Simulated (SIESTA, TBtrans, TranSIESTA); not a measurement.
# Green-function transport: 1,4-butanediamine between two C chains (relaxed at zero bias, lead layers held), part 2 of 3

Wanted: T(E) and the current-voltage curve of 1,4-butanediamine between two C chains (relaxed at zero bias, lead layers held). The current runs along the third cell vector; the first and last atoms are layers of the leads.

SIESTA 5.4.2, TranSIESTA 5.4.2 and TBtrans 5.4.2; PBE, numerical atomic orbitals (DZP), PseudoDojo norm-conserving files converted to PSML; Green functions with half-infinite leads (the session's first sound run).

So far, transmission at the Fermi level: step 5 (transmission at zero bias, case first run) 5.1e-4. Also open channels of the lead: step 5 2.00.

## Step 6: Self-consistent junction under bias, case first run, bias 0.1 V

This step: PBE, numerical atomic orbitals (DZP), PseudoDojo norm-conserving files converted to PSML; open system by non-equilibrium Green functions (TranSIESTA 5.4.2).

The lower lead's level is set to +0.05 eV and the upper one's to -0.05 eV. The run starts from the density of the voltage before, since a large jump in bias often fails to converge.

Input file DEV.fdf:

```
SystemLabel DEV
NumberOfAtoms 34
NumberOfSpecies 3
%block ChemicalSpeciesLabel
  1 6 C
  2 7 N
  3 1 H
%endblock ChemicalSpeciesLabel
LatticeConstant 1.0 Ang
%block LatticeVectors
  9.000000 0.000000 0.000000
  0.000000 9.000000 0.000000
  0.000000 0.000000 27.873233
%endblock LatticeVectors
AtomicCoordinatesFormat Ang
%block AtomicCoordinatesAndAtomicSpecies
  4.500000 4.500000 0.640000 1
  4.500000 4.500000 1.920000 1
  4.500000 4.500000 3.200000 1
  4.500000 4.500000 4.480000 1
  4.500000 4.500000 5.760000 1
  4.500000 4.500000 7.040000 1
  4.481886 4.500001 8.357734 1
  4.983786 4.500003 9.593892 1
  3.953012 4.500007 10.752047 2
  3.322266 5.333634 10.706898 3
  3.322270 3.666376 10.706908 3
  5.432571 5.387819 11.900555 3
  5.432575 3.612213 11.900565 3
  4.765677 4.500016 12.012110 1
  4.002750 4.500022 13.341373 1
  3.335467 5.396690 13.411485 3
  3.335462 3.603358 13.411490 3
  5.664536 3.603355 14.461742 3
  5.664537 5.396688 14.461742 3
  4.997251 4.500022 14.531858 1
  4.234324 4.500022 15.861114 1
  3.567425 3.612221 15.972669 3
  3.567434 5.387828 15.972676 3
  5.677738 3.666382 17.166315 3
  5.677738 5.333640 17.166330 3
  5.047003 4.500011 17.121187 2
  4.016267 4.499999 18.279548 1
  4.518079 4.500002 19.515162 1
  4.500000 4.500000 20.833233 1
  4.500000 4.500000 22.113233 1
  4.500000 4.500000 23.393233 1
  4.500000 4.500000 24.673233 1
  4.500000 4.500000 25.953233 1
  4.500000 4.500000 27.233233 1
%endblock AtomicCoordinatesAndAtomicSpecies
XC.Functional GGA
XC.Authors PBE
PAO.BasisSize DZP
PAO.EnergyShift 0.01 Ry
PAO.SplitNorm 0.15
Mesh.Cutoff 300 Ry
ElectronicTemperature 300 K
Spin non-polarized
MaxSCFIterations 120
SCF.MustConverge true
SCF.DM.Tolerance 0.002
SCF.H.Tolerance 0.03 eV
TS.SCF.DM.Tolerance 0.0001
TS.SCF.H.Tolerance 3.675e-04 Ry
SCF.Mixer.Method Pulay
SCF.Mixer.Weight 0.1
SCF.Mixer.History 4
WriteMullikenPop 1
%block kgrid.MonkhorstPack
  1 0 0 0.0
  0 1 0 0.0
  0 0 6 0.0
%endblock kgrid.MonkhorstPack
%block TS.Elecs
  Left
  Right
%endblock TS.Elecs
%block TS.Elec.Left
  HS ELEC.TSHS
  DM-init bulk
  chemical-potential Left
  semi-inf-direction -A3
  electrode-position 1
  bulk true
  Eta 0.0001 eV
  Out-of-core true
  tbt.Out-of-core false
%endblock TS.Elec.Left
%block TS.Elec.Right
  HS ELEC.TSHS
  DM-init bulk
  chemical-potential Right
  semi-inf-direction +A3
  electrode-position end -1
  bulk true
  Eta 0.0001 eV
  Out-of-core true
  tbt.Out-of-core false
%endblock TS.Elec.Right
%block TS.ChemPots
  Left
  Right
%endblock TS.ChemPots
%block TS.ChemPot.Left
  mu V/2
  contour.eq
    begin
      C-Left
      T-Left
    end
%endblock TS.ChemPot.Left
%block TS.Contour.C-Left
  part circle
  from -40.0 eV + V/2 to -10 kT + V/2
  points 25
  method g-legendre
%endblock TS.Contour.C-Left
%block TS.Contour.T-Left
  part tail
  from prev to inf
  points 10
  method g-fermi
%endblock TS.Contour.T-Left
%block TS.ChemPot.Right
  mu -V/2
  contour.eq
    begin
      C-Right
      T-Right
    end
%endblock TS.ChemPot.Right
%block TS.Contour.C-Right
  part circle
  from -40.0 eV - V/2 to -10 kT - V/2
  points 25
  method g-legendre
%endblock TS.Contour.C-Right
%block TS.Contour.T-Right
  part tail
  from prev to inf
  points 10
  method g-fermi
%endblock TS.Contour.T-Right
TS.Elecs.Neglect.Principal true
TS.Contours.Eq.Pole 2.5 eV
%block TS.Contours.nEq
  neq
%endblock TS.Contours.nEq
%block TS.Contour.nEq.neq
  part line
  from -|V|/2 - 5 kT to |V|/2 + 5 kT
  delta 0.02 eV
  method mid-rule
%endblock TS.Contour.nEq.neq
SaveElectrostaticPotential true
DM.UseSaveDM true
SolutionMethod transiesta
TS.Voltage 0.1 eV
TS.SCF.dQ.Converge false
TS.Contours.nEq.Eta 0.005 eV
```

On the command line:

```console
$ OMP_NUM_THREADS=1 mpirun -n 4 siesta DEV.fdf > main.scf0.1.out
```

Wall time 13 s (4 MPI ranks of Arm Neoverse V1, shared host); peak memory 1.1 GiB.

Electrostatic, mean over the points within 1.5 Å of the atoms' projections. Table of potential energy less that at 0 V, bias 0.1 V by z:

```
z (Å)  potential energy less that at 0 V, bias 0.1 V (eV)
    0                                              0.0500
    1                                              0.0489
    2                                              0.0479
    3                                              0.0469
    4                                              0.0460
    5                                              0.0454
    6                                              0.0454
    7                                              0.0458
    8                                              0.0448
    9                                              0.0421
   10                                              0.0390
   11                                              0.0304
   12                                              0.0199
   13                                             0.00911
   14                                             -6.0e-4
   15                                             -0.0105
   16                                             -0.0213
   17                                             -0.0318
   18                                             -0.0396
   19                                             -0.0424
   20                                             -0.0451
   21                                             -0.0458
   22                                             -0.0455
   23                                             -0.0457
   24                                             -0.0464
   25                                             -0.0473
   26                                             -0.0483
   27                                             -0.0494
```

The open region is not held to a fixed charge; it ends 0.23 electron under neutrality, which is much: levels can be shifted.

## Step 7: Transmission and current under bias, case first run, bias 0.1 V

This step: PBE, numerical atomic orbitals (DZP), PseudoDojo norm-conserving files converted to PSML; open system by non-equilibrium Green functions (TBtrans 5.4.2).

The transmission is formed anew from the Hamiltonian under bias, and the current is its integral weighted by the difference of the leads' Fermi functions.

Input file TBT.fdf:

```
TS.Voltage 0.1 eV
%block TBT.k
  1 0 0 0.0
  0 1 0 0.0
  0 0 1 0.0
%endblock TBT.k
%block TBT.Contour.line
  from -2.0125 eV to 2.0125 eV
  delta 0.025 eV
  method mid-rule
%endblock TBT.Contour.line
TBT.T.Bulk true
TBT.DOS.Gf true
TBT.T.Eig 3
TBT.Elecs.Eta 0.0001 eV
TBT.DOS.A true
TBT.Current.Orb true
%include DEV.fdf
```

On the command line:

```console
$ OMP_NUM_THREADS=1 mpirun -n 4 tbtrans TBT.fdf > main.tbt0.1.out
```

It took 3.3 s on 4 MPI ranks; peak memory 0.19 GiB.

Numbers from this step:

```yaml
transmission_at_the_fermi_level: 5.09e-4
current: 3.96e-9 A, both spins
```

One spin; bias 0.1 V. Table of transmission by energy, zero at the mean Fermi level:

```
energy (eV)  transmission
     -2.000        3.9e-4
     -1.800        2.6e-4
     -1.600        1.8e-4
     -1.400        1.4e-4
     -1.200        1.3e-4
     -1.000        1.4e-4
     -0.800        1.7e-4
     -0.600        2.1e-4
     -0.400        2.8e-4
     -0.200        3.8e-4
      0.000        5.1e-4
      0.200        6.7e-4
      0.400        8.9e-4
      0.600       0.00117
      0.800       0.00154
      1.000       0.00205
      1.200       0.00279
      1.400       0.00393
      1.600       0.00580
      1.800       0.00916
      2.000        0.0159
```

The current is 3.96 nA for both spins, so I/V is 5.1e-4 G0. TBtrans prints one spin, half of that. By hand: Landauer's sum over the window from -0.05 to 0.05 eV: T at five even points is 4.7e-4, 4.9e-4, 5.1e-4, 5.3e-4, 5.5e-4, Simpson's rule gives a mean of 5.1e-4, and I ≈ 77.48 µS × 5.1e-4 × 0.1 V = 3.95 nA, with sharp Fermi edges.

## Step 8: Self-consistent junction under bias, case first run, bias 0.2 V

This step: PBE, numerical atomic orbitals (DZP), PseudoDojo norm-conserving files converted to PSML; open system by non-equilibrium Green functions (TranSIESTA 5.4.2).

The bias moves on to 0.2 V from the last converged density.

Edit DEV.fdf of step 6 so:

```diff
@@ -158,3 +158,3 @@
 SolutionMethod transiesta
-TS.Voltage 0.1 eV
+TS.Voltage 0.2 eV
 TS.SCF.dQ.Converge false
```

On the command line:

```console
$ OMP_NUM_THREADS=1 mpirun -n 4 siesta DEV.fdf > main.scf0.2.out
```

Run time: 13 s. Hardware: 4 MPI ranks; peak memory 1.1 GiB.

Electrostatic, mean over the points within 1.5 Å of the atoms' projections. The potential energy less that at 0 V, bias 0.2 V by z:

z (Å), potential energy less that at 0 V, bias 0.2 V (eV) and a bar from the least value:
```
        0      0.100 ##############################
        1      0.098 ##############################
        2      0.096 #############################
        3      0.094 #############################
        4      0.092 #############################
        5      0.091 #############################
        6      0.091 #############################
        7      0.092 #############################
        8      0.089 ############################
        9      0.084 ############################
       10      0.078 ###########################
       11      0.061 ########################
       12      0.040 #####################
       13      0.018 ##################
       14     -0.001 ###############
       15     -0.021 ############
       16     -0.042 #########
       17     -0.063 #####
       18     -0.079 ###
       19     -0.085 ##
       20     -0.090 #
       21     -0.092 #
       22     -0.091 #
       23     -0.091 #
       24     -0.093 #
       25     -0.095 #
       26     -0.097 
       27     -0.099
```

The open region is not held to a fixed charge; it ends 0.23 electron under neutrality, which is much: levels can be shifted.

## Step 9: Transmission and current under bias, case first run, bias 0.2 V

This step: PBE, numerical atomic orbitals (DZP), PseudoDojo norm-conserving files converted to PSML; open system by non-equilibrium Green functions (TBtrans 5.4.2).

Edit TBT.fdf of step 7 so:

```diff
@@ -1,2 +1,2 @@
-TS.Voltage 0.1 eV
+TS.Voltage 0.2 eV
 %block TBT.k
```

On the command line:

```console
$ OMP_NUM_THREADS=1 mpirun -n 4 tbtrans TBT.fdf > main.tbt0.2.out
```

Run time: 3.3 s. Hardware: 4 MPI ranks; peak memory 0.19 GiB.

One spin; bias 0.2 V. Transmission against energy, zero at the mean Fermi level:

energy (eV), transmission and a bar:
```
   -2.000     0.0004 
   -1.900     0.0003 
   -1.800     0.0003 
   -1.700     0.0002 
   -1.600     0.0002 
   -1.500     0.0002 
   -1.400     0.0001 
   -1.300     0.0001 
   -1.200     0.0001 
   -1.100     0.0001 
   -1.000     0.0001 
   -0.900     0.0001 
   -0.800     0.0002 
   -0.700     0.0002 
   -0.600     0.0002 
   -0.500     0.0002 
   -0.400     0.0003 
   -0.300     0.0003 
   -0.200     0.0004 
   -0.100     0.0004 #
    0.000     0.0005 #
    0.100     0.0006 #
    0.200     0.0007 #
    0.300     0.0008 #
    0.400     0.0009 #
    0.500     0.0010 ##
    0.600     0.0012 ##
    0.700     0.0013 ##
    0.800     0.0015 ###
    0.900     0.0018 ###
    1.000     0.0020 ####
    1.100     0.0024 ####
    1.200     0.0028 #####
    1.300     0.0033 ######
    1.400     0.0039 #######
    1.500     0.0047 #########
    1.600     0.0058 ###########
    1.700     0.0072 #############
    1.800     0.0092 #################
    1.900     0.0120 ######################
    2.000     0.0160 ##############################
```

The current is 7.90 nA for both spins, so I/V is 5.1e-4 G0. TBtrans prints one spin, half of that.

## Step 10: Self-consistent junction under bias, case first run, bias 0.4 V

This step: PBE, numerical atomic orbitals (DZP), PseudoDojo norm-conserving files converted to PSML; open system by non-equilibrium Green functions (TranSIESTA 5.4.2).

The bias moves on to 0.4 V from the last converged density.

Edit DEV.fdf of step 8 so:

```diff
@@ -158,3 +158,3 @@
 SolutionMethod transiesta
-TS.Voltage 0.2 eV
+TS.Voltage 0.4 eV
 TS.SCF.dQ.Converge false
```

On the command line:

```console
$ OMP_NUM_THREADS=1 mpirun -n 4 siesta DEV.fdf > main.scf0.4.out
```

Run time: 14 s. Hardware: 4 MPI ranks; peak memory 1.1 GiB.

Electrostatic, mean over the points within 1.5 Å of the atoms' projections. Table of potential energy less that at 0 V, bias 0.4 V by z:

```
z (Å)  potential energy less that at 0 V, bias 0.4 V (eV)
    0                                               0.200
    1                                               0.196
    2                                               0.191
    3                                               0.187
    4                                               0.184
    5                                               0.182
    6                                               0.181
    7                                               0.183
    8                                               0.178
    9                                               0.168
   10                                               0.155
   11                                               0.122
   12                                              0.0797
   13                                              0.0369
   14                                            -0.00169
   15                                             -0.0412
   16                                             -0.0838
   17                                              -0.126
   18                                              -0.157
   19                                              -0.169
   20                                              -0.179
   21                                              -0.183
   22                                              -0.182
   23                                              -0.183
   24                                              -0.185
   25                                              -0.189
   26                                              -0.193
   27                                              -0.198
```

The open region is not held to a fixed charge; it ends 0.23 electron under neutrality, which is much: levels can be shifted.

## Step 11: Transmission and current under bias, case first run, bias 0.4 V

This step: PBE, numerical atomic orbitals (DZP), PseudoDojo norm-conserving files converted to PSML; open system by non-equilibrium Green functions (TBtrans 5.4.2).

Edit TBT.fdf of step 9 so:

```diff
@@ -1,2 +1,2 @@
-TS.Voltage 0.2 eV
+TS.Voltage 0.4 eV
 %block TBT.k
```

On the command line:

```console
$ OMP_NUM_THREADS=1 mpirun -n 4 tbtrans TBT.fdf > main.tbt0.4.out
```

Run time: 3.3 s. Hardware: 4 MPI ranks; peak memory 0.19 GiB.

One spin; bias 0.4 V. The transmission by energy, zero at the mean Fermi level:

energy (eV), transmission and a bar:
```
   -2.000     0.0004 
   -1.900     0.0003 
   -1.800     0.0002 
   -1.700     0.0002 
   -1.600     0.0002 
   -1.500     0.0002 
   -1.400     0.0001 
   -1.300     0.0001 
   -1.200     0.0001 
   -1.100     0.0001 
   -1.000     0.0001 
   -0.900     0.0001 
   -0.800     0.0002 
   -0.700     0.0002 
   -0.600     0.0002 
   -0.500     0.0002 
   -0.400     0.0003 
   -0.300     0.0003 
   -0.200     0.0004 
   -0.100     0.0004 #
    0.000     0.0005 #
    0.100     0.0006 #
    0.200     0.0007 #
    0.300     0.0008 #
    0.400     0.0009 #
    0.500     0.0010 ##
    0.600     0.0012 ##
    0.700     0.0013 ##
    0.800     0.0015 ###
    0.900     0.0018 ###
    1.000     0.0020 ####
    1.100     0.0024 ####
    1.200     0.0028 #####
    1.300     0.0033 ######
    1.400     0.0039 #######
    1.500     0.0048 #########
    1.600     0.0058 ###########
    1.700     0.0073 #############
    1.800     0.0093 #################
    1.900     0.0121 ######################
    2.000     0.0162 ##############################
```

The current is 15.7 nA for both spins, so I/V is 5.1e-4 G0. TBtrans prints one spin, half of that.

## Step 12: Transmission and current under bias, case first run, bias 0.7 V

The self-consistent run for this step, of the same form as before, is left out; it ended after 10 cycles with 0.23 electron out of balance.

Edit TBT.fdf of step 11 so:

```diff
@@ -1,2 +1,2 @@
-TS.Voltage 0.4 eV
+TS.Voltage 0.7 eV
 %block TBT.k
```

On the command line:

```console
$ OMP_NUM_THREADS=1 mpirun -n 4 tbtrans TBT.fdf > main.tbt0.7.out
```

Wall time 3.3 s (4 MPI ranks); peak memory 0.2 GiB.

One spin; bias 0.7 V. The transmission by energy, zero at the mean Fermi level:

energy (eV), transmission and a bar:
```
   -2.000     0.0003 
   -1.800     0.0002 
   -1.600     0.0001 
   -1.400     0.0001 
   -1.200     0.0001 
   -1.000     0.0001 
   -0.800     0.0001 
   -0.600     0.0002 
   -0.400     0.0003 
   -0.200     0.0004 
    0.000     0.0005 #
    0.200     0.0006 #
    0.400     0.0009 #
    0.600     0.0011 ##
    0.800     0.0015 ###
    1.000     0.0020 ###
    1.200     0.0028 #####
    1.400     0.0040 #######
    1.600     0.0059 ##########
    1.800     0.0095 #################
    2.000     0.0169 ##############################
```

The current is 27.0 nA for both spins, so I/V is 5.0e-4 G0. TBtrans prints one spin, half of that.

## Step 13: Current against voltage, case first run

This step: PBE, numerical atomic orbitals (DZP), PseudoDojo norm-conserving files converted to PSML; open system by non-equilibrium Green functions (SIESTA post-processed).

The currents of all voltages are gathered, beside the estimate that a fixed zero-bias T(E) would give.

Table of current through one cell, both spins by bias:

```
bias (V)  self-consistent (nA)  from the zero-bias transmission (nA)
   0.000                     0                                     0
   0.100                  3.96                                  3.96
   0.200                  7.90                                  7.95
   0.400                  15.7                                  16.0
   0.700                  27.0                                  28.8
```

## Step 14: Self-consistent junction under bias, case bias reversed, bias -0.1 V

This step: PBE, numerical atomic orbitals (DZP), PseudoDojo norm-conserving files converted to PSML; open system by non-equilibrium Green functions (TranSIESTA 5.4.2).

The bias is reversed, starting again from a zero-bias density: -0.1 V.

Edit DEV.fdf of step 10 so:

```diff
@@ -158,3 +158,3 @@
 SolutionMethod transiesta
-TS.Voltage 0.4 eV
+TS.Voltage -0.1 eV
 TS.SCF.dQ.Converge false
```

On the command line:

```console
$ OMP_NUM_THREADS=1 mpirun -n 4 siesta DEV.fdf > reverse.scf-0.1.out
```

Elapsed: 13 s, on 4 MPI ranks; peak memory 1 GiB.

Electrostatic, mean over the points within 1.5 Å of the atoms' projections. The potential energy less that at 0 V, bias -0.1 V by z:

z (Å), potential energy less that at 0 V, bias -0.1 V (eV) and a bar from the least value:
```
        0    -0.0500 
        1    -0.0489 
        2    -0.0479 #
        3    -0.0469 #
        4    -0.0460 #
        5    -0.0454 #
        6    -0.0453 #
        7    -0.0457 #
        8    -0.0447 ##
        9    -0.0419 ##
       10    -0.0389 ###
       11    -0.0303 ######
       12    -0.0198 #########
       13    -0.0090 ############
       14     0.0007 ###############
       15     0.0106 ##################
       16     0.0213 ######################
       17     0.0319 #########################
       18     0.0397 ###########################
       19     0.0424 ############################
       20     0.0451 #############################
       21     0.0458 #############################
       22     0.0455 #############################
       23     0.0457 #############################
       24     0.0464 #############################
       25     0.0473 #############################
       26     0.0483 ##############################
       27     0.0494 ##############################
```

The open region is not held to a fixed charge; it ends 0.23 electron under neutrality, which is much: levels can be shifted.

[end of part 2 of 3]

[Logs are printed without paths, hosts, clocks, repeated set-up lines and the standing remarks that a program may print on its own settings, such as how far it seeks lower states.]

[Hosts, paths, dates, database ids (printed as entryN), source tags and the programs' standing remarks are cut or masked in the printed files.]
